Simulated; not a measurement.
## BePd3C (built on the sites of a database entry of CaPd3C): following an unstable mode

Which phase does BePd3C (built on the sites of a database entry of CaPd3C) fall into along its unstable mode, and how much energy does it gain?

Method: DFT PBEsol, scalar-relativistic, plane waves, PAW.

Most raw output is cut from this account.

The structure was built from a prototype and need not be the compound's stable phase.

## (1) Set-up

The structure is cubic, space group Pm-3m (No. 221). The conventional cell has a = 4.016 Å, b = 4.016 Å, c = 4.016 Å, α = 90.00°, β = 90.00°, γ = 90.00°. Be has 12 Pd at 2.84 Å nearest. Nearest to Pd lie 2 C at 2.01 Å and 4 Be at 2.84 Å and 8 Pd at 2.84 Å. C has 6 Pd at 2.01 Å nearest. Farther neighbours are not listed.

## (2) The dispersion

The cell comes from relaxations at this level that are not shown. Stability and thermal properties need the whole zone. Linear response on a 4×4×4 q mesh gives force constants as far as a supercell of that size would.

input.yaml

```yaml
crystal:
  lattice:
    - [4.0156977755, 0.0, 0.0]
    - [0.0, 4.0156977755, 0.0]
    - [0.0, 0.0, 4.0156977755]
  atoms:
    - { symbol: Be, position: [0.0, 0.0, 0.0] }
    - { symbol: Pd, position: [0.0, 0.5, 0.5] }
    - { symbol: Pd, position: [0.5, 0.5, 0.0] }
    - { symbol: Pd, position: [0.5, 0.0, 0.5] }
    - { symbol: C, position: [0.5, 0.5, 0.5] }
kpoints:
  mp_grid: { grid: [12, 12, 12] }
hamiltonian:
  xc: pbesol
scf:
  occupations: { method: methfessel_paxton, width: 0.2 }
output:
  eigenvalues: true
phonons:
  method: dfpt
  qmesh: [4, 4, 4]
  temperatures: { t_max: 1000, t_step: 50 }
  qpath:
    path:
      - [[0.0, 0.0, 0.0], [0.0, 0.5, 0.0], [0.5, 0.5, 0.0], [0.0, 0.0, 0.0], [0.5, 0.5, 0.5], [0.0, 0.5, 0.0]]
      - [[0.5, 0.5, 0.5], [0.5, 0.5, 0.0]]
    npoints: 10
```

Command:

```
> dft run input.yaml --threads 4 --pin off --max-ram 14336MiB --backend cpu --events-out ev --progress --plain --runs-dir out
```

Run time: 61 min. Hardware: 4 threads of Arm Neoverse V1, shared host; peak memory 7.7 GiB; 4 h of CPU time.

This step gave:

| Property | Result |
| --- | --- |
| volume per atom | 12.95 Å³ |
| gap on the k-mesh | 0 eV |
| sum-rule residual before enforcement | 1.73e-4 eV/Å² |
| lowest frequency on the path | -131.8 cm⁻¹ |
| point group | m-3m |
| highest frequency on the path or at a solved wavevector | 709.7 cm⁻¹ |
| highest optical mode at the zone centre (no LO-TO term) | 492.3 cm⁻¹ |
| lowest optical zone-centre mode | -107.6 cm⁻¹ |
| lowest mode on the q mesh (acoustic modes at Γ apart) | -127.9 cm⁻¹ |

Frequencies (cm⁻¹) solved at each irreducible wavevector; negative means imaginary. Frequencies by wavevector, by row:

| q in reciprocal lattice units | star | mode 1 | mode 2 | mode 3 | mode 4 | mode 13 | mode 14 | mode 15 |
| --- | --- | --- | --- | --- | --- | --- | --- | --- |
| 0 0 0 | 1 | -107.6 | -107.6 | -107.6 | 0 | 492.3 | 492.3 | 492.3 |
| 0 0 0.25 | 6 | -103.8 | -103.8 | -69.1 | -66 | 486 | 486 | 601.7 |
| 0 0 -0.5 | 3 | -127.9 | -127.9 | -95.9 | 23.9 | 495.6 | 495.6 | 692 |
| 0 0.25 0.25 | 12 | -95 | -92 | -88.3 | -85.6 | 491.6 | 597.2 | 621.5 |
| 0 0.25 -0.5 | 12 | -120.4 | -111.7 | -106.4 | -57.6 | 487.2 | 619.9 | 700.2 |
| 0 -0.5 -0.5 | 3 | -102.1 | -94.3 | -94.3 | -90.2 | 482.9 | 707.4 | 707.4 |
| 0.25 0.25 0.25 | 8 | -111.1 | -111.1 | -88.6 | -60.3 | 600.5 | 623.1 | 623.1 |
| 0.25 0.25 -0.5 | 12 | -124.5 | -110.5 | -91.8 | -77.1 | 611.7 | 625.2 | 703.5 |
| 0.25 -0.5 -0.5 | 6 | -105 | -105 | -98.1 | -95.3 | 620 | 708.5 | 708.5 |
| -0.5 -0.5 -0.5 | 1 | -107.1 | -107.1 | -107.1 | -102.8 | 709.7 | 709.7 | 709.7 |

Interpolated from a 4×4×4 q mesh. The phonon branches at the labelled points (cm⁻¹):

| point | branch 1 | branch 2 | branch 3 | branch 4 | branch 12 | branch 13 | branch 14 | branch 15 |
| --- | --- | --- | --- | --- | --- | --- | --- | --- |
| Γ | -108 | -108 | -108 | 0 | 144 | 492 | 492 | 492 |
| halfway | -104 | -104 | -69 | -66 | 208 | 486 | 486 | 602 |
| X | -128 | -128 | -96 | 24 | 238 | 496 | 496 | 692 |
| halfway | -120 | -112 | -106 | -58 | 256 | 487 | 620 | 700 |
| M | -102 | -94 | -94 | -90 | 280 | 483 | 707 | 707 |
| halfway | -95 | -92 | -88 | -86 | 228 | 492 | 597 | 622 |
| Γ | -108 | -108 | -108 | 0 | 144 | 492 | 492 | 492 |
| halfway | -111 | -111 | -89 | -60 | 250 | 600 | 623 | 623 |
| R | -107 | -107 | -107 | -103 | 318 | 710 | 710 | 710 |
| halfway | -124 | -110 | -92 | -77 | 275 | 612 | 625 | 704 |
| X | -128 | -128 | -96 | 24 | 238 | 496 | 496 | 692 |
| jump to R | -107 | -107 | -107 | -103 | 318 | 710 | 710 | 710 |
| halfway | -105 | -105 | -98 | -95 | 298 | 620 | 708 | 708 |
| M | -102 | -94 | -94 | -90 | 280 | 483 | 707 | 707 |

Symmetry leaves 10 wavevectors to solve. The lowest mode among them, the acoustic zeros apart, lies at q = (0, 0, -0.5) and is imaginary, 127.9i cm⁻¹, so the energy falls along it. Between them the interpolated path dips to 132i cm⁻¹.

## (3) The mode frozen in, largest atomic shift 0 Å

The mode followed lies at Γ with frequency 107.6i cm⁻¹ and is 3-fold degenerate, one of the unstable modes though not the softest. At small amplitude the distorted cell has space group no. 160 by a symmetry search on the positions. The undistorted cell that holds it gives the zero of energy on the same k mesh.

input.yaml, the sections that differ from step 2:

```yaml
output:
  forces: true
  stress: true
  eigenvalues: true
# crystal, kpoints, hamiltonian, scf: as in step 2
# phonons: removed
```

It took 2.6 s on 4 threads; peak memory 0.44 GiB; 9.8 s of CPU time.

Numbers from this step:

- pressure: -0.004679 GPa
- energy from the undistorted cell: 0 meV/atom

The run ends at a pressure of 0.00 GPa.

## (4) The mode frozen in, largest atomic shift 0.32 Å

The atoms are moved along the unstable eigenvector, the largest shift by 0.32 Å, with the cell fixed.

input.yaml, the sections that differ from step 3:

```yaml
crystal:
  lattice:
    - [4.0156977755, 0.0, 0.0]
    - [0.0, 4.0156977755, 0.0]
    - [0.0, 0.0, 4.0156977755]
  atoms:
    - { symbol: Be, position: [0.0460074678, -0.0460074678, -0.0460074678] }
    - { symbol: Pd, position: [0.0022518789, 0.5034163567, 0.5034163567] }
    - { symbol: Pd, position: [0.4965836433, 0.5034163567, -0.0022518789] }
    - { symbol: Pd, position: [0.4965836433, -0.0022518789, 0.5034163567] }
    - { symbol: C, position: [0.5060664962, 0.4939335038, 0.4939335038] }
# kpoints, hamiltonian, scf, output: as in step 3
```

Elapsed: 9.8 s, on 4 threads; peak memory 0.56 GiB; 38 s of CPU time.

Numbers from this step:

| Quantity | Value |
| --- | --- |
| pressure | 1.271 GPa |
| energy from the undistorted cell | -2.352 meV/atom |

The energy, extrapolated to zero smearing, is -2.35 meV/atom against the undistorted cell.

The run ends at a pressure of 1.27 GPa, with forces up to 0.047 eV/Å.

## (5) Energy along the mode, all amplitudes (two of the runs are shown above)

An imaginary frequency means negative curvature, so the energy should fall and then rise again as anharmonic terms take over.

Numbers from this step:

- depth at the lowest point sampled: 2.352 meV/atom
- largest atomic shift at that point: 0.32 Å

Table of energy from the parent by largest atomic shift:

| largest atomic shift (Å) | energy from the parent (meV/atom) |
| --- | --- |
| 0.000 | 0 |
| 0.040 | -0.072 |
| 0.080 | -0.282 |
| 0.140 | -0.807 |
| 0.220 | -1.69 |
| 0.320 | -2.35 |
| 0.450 | -0.197 |
| 0.600 | 12.1 |

Displacement at unit largest shift by atom:

| atom | x (Å) | y (Å) | z (Å) | size |
| --- | --- | --- | --- | --- |
| Be1 | 0.577 | -0.577 | -0.577 | 0.999 |
| Pd2 | 0.028 | 0.043 | 0.043 | 0.067 |
| Pd3 | -0.043 | 0.043 | -0.028 | 0.067 |
| Pd4 | -0.043 | -0.028 | 0.043 | 0.067 |
| C5 | 0.076 | -0.076 | -0.076 | 0.132 |

The lowest of the steps tried is at 0.32 Å, 2.35 meV/atom below the parent; the bottom of the well need not coincide with a step.

## (6) Relaxing from the distorted cell

Starting from the lowest point found, all atoms and the cell are let go, so that strain and other modes of the same symmetry can join in.

input.yaml, as its differences from that of step 4:

```diff
@@ -21 +21,6 @@
   eigenvalues: true
+relax:
+  adjacent_minimum: "off"
+  f_tol: 0.002
+  max_steps: 120
+  cell: { stress_tol: 0.03 }
```

It took 2.6 min on 4 threads; peak memory 0.62 GiB; 10 min of CPU time.

Relaxation path:

| step | energy less that of the first step (eV) | largest force component (eV/Å) | pressure (GPa) | volume (Å³) |
| --- | --- | --- | --- | --- |
| 1 | 0.0000 | 0.0363 | 1.27 | 64.76 |
| 2 | -0.0030 | 0.0220 | -0.06 | 65.21 |
| 3 | -0.0063 | 0.0495 | -0.49 | 65.40 |
| 4 | -0.0067 | 0.1694 | -0.92 | 65.82 |
| 5 | -0.0134 | 0.0252 | -0.57 | 65.55 |
| 6 | -0.0153 | 0.0147 | -0.36 | 65.55 |
| 7 | -0.0159 | 0.0171 | 0.01 | 65.50 |
| 8 | -0.0159 | 0.0082 | -0.02 | 65.49 |
| 9 | -0.0160 | 0.0005 | 0.01 | 65.48 |
| 10* | -0.0175 | 0.0003 | 0.05 | 65.48 |
| 11 | -0.0175 | 0.0020 | 0.00 | 65.51 |
| 12 | -0.0175 | 0.0021 | 0.01 | 65.51 |
| 13 | -0.0175 | 0.0000 | 0.00 | 65.51 |
| 14* | -0.0176 | 0.0000 | 0.00 | 65.51 |

Relaxation steps marked * repeat the geometry before them on a plane-wave basis chosen anew for their cell, so energy and pressure can jump there.

The run keeps the 6 symmetry operations that it works with, so distortions that break them were not tested.

| conventional cell, symmetrised | before | after | change |
| --- | --- | --- | --- |
| a (Å) | 5.679 | 5.567 | -2.0 % |
| b (Å) | 5.679 | 5.567 | -2.0 % |
| c (Å) | 6.955 | 7.322 | +5.3 % |
| volume (Å³/atom) | 12.95 | 13.10 | +1.2 % |

The atoms that moved most (Å, as changes of fractional coordinates times the final cell):

| atom | dx | dy | dz | length |
| --- | --- | --- | --- | --- |
| Be1 | 0.063 | -0.063 | -0.063 | 0.109 |
| C5 | -0.017 | 0.017 | 0.017 | 0.030 |
| Pd2 | -0.014 | 0.016 | 0.016 | 0.027 |
| Pd4 | -0.016 | 0.014 | 0.016 | 0.027 |
| Pd3 | -0.016 | 0.016 | 0.014 | 0.027 |

This step gave:

* pressure: -8.14e-4 GPa
* volume per atom: 13.10 Å³

The distorted start has space group R3m; the relaxation ends in R3m.

## (7) The new phase in its own primitive cell

The relaxed structure is symmetrised, reduced to its primitive cell and relaxed tightly, as its phonons need.

input.yaml

```yaml
crystal:
  lattice:
    - [2.7836610853, 1.6071474769, 2.4405432382]
    - [-2.7836610853, 1.6071474769, 2.4405432382]
    - [0.0, -3.2142949538, 2.4405432382]
  atoms:
    - { symbol: Be, position: [0.0609247959, 0.0609247959, 0.0609247959] }
    - { symbol: Pd, position: [0.4928087928, 0.4928087928, 0.9989587321] }
    - { symbol: Pd, position: [0.4928087928, 0.9989587321, 0.4928087928] }
    - { symbol: Pd, position: [0.9989587321, 0.4928087928, 0.4928087928] }
    - { symbol: C, position: [0.5019920158, 0.5019920158, 0.5019920158] }
kpoints:
  mp_grid: { grid: [9, 9, 9] }
hamiltonian:
  xc: pbesol
scf:
  occupations: { method: methfessel_paxton, width: 0.2 }
output:
  forces: true
  stress: true
  eigenvalues: true
relax:
  adjacent_minimum: "off"
  f_tol: 0.001
  max_steps: 60
  cell: { stress_tol: 0.01 }
```

The job ended after 40 s (4 threads; peak memory 0.46 GiB; 2.6 min of CPU time).

Relaxation path:

| step | energy less that of the first step (eV) | largest force component (eV/Å) | pressure (GPa) | volume (Å³) |
| --- | --- | --- | --- | --- |
| 1 | 0.0000 | 0.0065 | -0.03 | 65.51 |
| 2 | -0.0001 | 0.0052 | 0.00 | 65.49 |
| 3 | -0.0001 | 0.0120 | -0.16 | 65.51 |
| 4 | -0.0001 | 0.0072 | 0.04 | 65.45 |
| 5 | -0.0001 | 0.0064 | 0.00 | 65.47 |
| 6 | -0.0001 | 0.0012 | 0.00 | 65.47 |
| 7 | -0.0001 | 0.0000 | 0.00 | 65.47 |
| 8* | -0.0001 | 0.0001 | 0.00 | 65.47 |

Relaxation steps marked * repeat the geometry before them on a plane-wave basis chosen anew for their cell, so energy and pressure can jump there.

The run keeps the 6 symmetry operations that it works with, so distortions that break them were not tested.

| conventional cell, symmetrised | before | after | change |
| --- | --- | --- | --- |
| a (Å) | 5.567 | 5.574 | +0.1 % |
| b (Å) | 5.567 | 5.574 | +0.1 % |
| c (Å) | 7.322 | 7.299 | -0.3 % |
| volume (Å³/atom) | 13.10 | 13.09 | -0.1 % |

Final coordinates:

```xyz
5
Lattice="2.7869 1.6090 2.4332 -2.7869 1.6090 2.4332 0.0000 -3.2181 2.4332" Properties=species:S:1:pos:R:3 pbc="T T T"
Be    0.0000    0.0000    0.4354
Pd    0.0000   -1.6291    4.8309
Pd   -1.4108    0.8145    4.8309
Pd    1.4108    0.8145    4.8309
C     0.0000    0.0000    3.6673
```

This step gave:

```yaml
pressure: -5.09e-4 GPa
volume_per_atom: 13.09 Å³
```

The largest force component left is 0.058 meV/Å and the pressure is -0.001 GPa, within the tolerances set. The cell now holds 13.09 Å³/atom.

## (8) Modes of the new phase, k-mesh 9×9×9

A relaxed structure may still be a saddle point, so its zone-centre modes are computed. No field response is asked, since the mesh shows no gap.

input.yaml

```yaml
crystal:
  lattice:
    - [2.7869426156, 1.6090420693, 2.433161694]
    - [-2.7869426156, 1.6090420693, 2.433161694]
    - [0.0, -3.2180841387, 2.433161694]
  atoms:
    - { symbol: Be, position: [0.0596513475, 0.0596513475, 0.0596513475] }
    - { symbol: Pd, position: [0.4930700054, 0.4930700054, 0.9992940066] }
    - { symbol: Pd, position: [0.4930700054, 0.9992940066, 0.4930700054] }
    - { symbol: Pd, position: [0.9992940066, 0.4930700054, 0.4930700054] }
    - { symbol: C, position: [0.5024077645, 0.5024077645, 0.5024077645] }
kpoints:
  mp_grid: { grid: [9, 9, 9] }
hamiltonian:
  xc: pbesol
scf:
  occupations: { method: methfessel_paxton, width: 0.2 }
output:
  eigenvalues: true
phonons:
  method: dfpt
```

Wall time 2.2 min (4 threads); peak memory 1.6 GiB; 8.4 min of CPU time.

This step gave:

| Item | Value |
| --- | --- |
| sum-rule residual before enforcement | 3.45e-5 eV/Å² |
| point group | 3m |
| highest optical mode at the zone centre (no LO-TO term) | 522.8 cm⁻¹ |
| lowest optical zone-centre mode | -38.58 cm⁻¹ |

Patterns of degenerate modes are one choice out of their space. Modes at Γ, with each element's share of the kinetic energy (negative means imaginary):

| mode | frequency (cm⁻¹) | symmetry | Be % | Pd % | C % |
| --- | --- | --- | --- | --- | --- |
| 1 | -38.6 | E | 69 | 28 | 3 |
| 2 | -38.6 | E | 69 | 28 | 3 |
| 3 | 0.0 | acoustic | 3 | 94 | 4 |
| 4 | 0.0 | acoustic | 3 | 94 | 4 |
| 5 | 0.0 | acoustic | 3 | 94 | 4 |
| 6 | 39.8 | A2 | 0 | 100 | 0 |
| 7 | 85.6 | E | 0 | 94 | 6 |
| 8 | 85.6 | E | 0 | 94 | 6 |
| 9 | 157.5 | E | 28 | 65 | 6 |
| 10 | 157.5 | E | 28 | 65 | 6 |
| 11 | 177.8 | A1 | 3 | 84 | 12 |
| 12 | 216.9 | A1 | 94 | 6 | 0 |
| 13 | 476.1 | E | 0 | 19 | 81 |
| 14 | 476.1 | E | 0 | 19 | 81 |
| 15 | 522.8 | A1 | 0 | 16 | 84 |

Displacements in mode 1 (-38.6 cm⁻¹), the largest set to 1:
```
Be1  1.00  0.39  0.00
Pd2 -0.14  0.03 -0.01
Pd3 -0.02 -0.12 -0.01
Pd4  0.05  0.05  0.02
C5   0.19  0.08  0.00
```

Displacements in mode 13 (476.1 cm⁻¹), the largest set to 1:
```
Be1 -0.06  0.00  0.00
Pd2  0.02  0.00  0.00
Pd3 -0.07  0.05  0.08
Pd4 -0.07 -0.05 -0.08
C5   1.00  0.00  0.00
```

Before it was imposed, the acoustic sum rule was missed by 3.5e-5 eV/Å². Small misses are needed for a sound result but don't prove that mesh and cutoff are converged. The lowest optical mode is imaginary, 38.6i cm⁻¹, so the energy falls along it.

## (9) Summary of results

```json
{
 "unstable mode of the parent": "q = (0, 0, 0), 108i cm⁻¹",
 "depth at the lowest point sampled": "2.35 meV/atom",
 "largest atomic shift at that point": "0.32 Å",
 "space group reached (within 0.01 Å)": "R3m",
 "energy gained over the parent (first relaxation, on the mesh of the frozen mode)": "6.18 meV/atom",
 "volume per atom, phase reached": "13.1 Å³",
 "lowest optical zone-centre mode, phase reached": "-38.6 cm⁻¹",
 "highest optical mode at the zone centre (no LO-TO term), phase reached": "523 cm⁻¹"
}
```

What this shows: Along this mode the structure falls into R3m, 6.18 meV/atom below the parent. At the parent's cell the well is 2.352 meV/atom deep on the steps tried, with its lowest point at a shift of 0.32 Å. Relaxing atoms and cell changes the gain by +3.83 meV/atom against the lowest step (energies at zero smearing). Most of the total comes from this relaxation. The new phase still has an imaginary mode at the zone centre of its cell, so it is a saddle point on the way to a lower structure. Of the 6 patterns followed to their end from this parent, this one ends 8.26 meV/atom above the lowest, P2_1/m. Another end point lies within 1 meV/atom; how such a difference moves with mesh and cutoff was not tested. Each path keeps the symmetry of its pattern, so a lower phase may lie along a pattern not tried. With no gap, or one that is small against the smearing, the frequencies hang on the k mesh and the smearing, most of all near Kohn anomalies. A phonon run warned that its eigensolver left some bands unconverged in a pass. The starting cell was built on a prototype and not taken from a measurement, so the phase need not exist.

[Logs are printed without paths, hosts, clocks, repeated set-up lines and the standing remarks that a program may print on its own settings, such as how far it seeks lower states.]

[Hosts, paths, dates, database ids (printed as entryN), source tags and the programs' standing remarks are cut or masked in the printed files.]
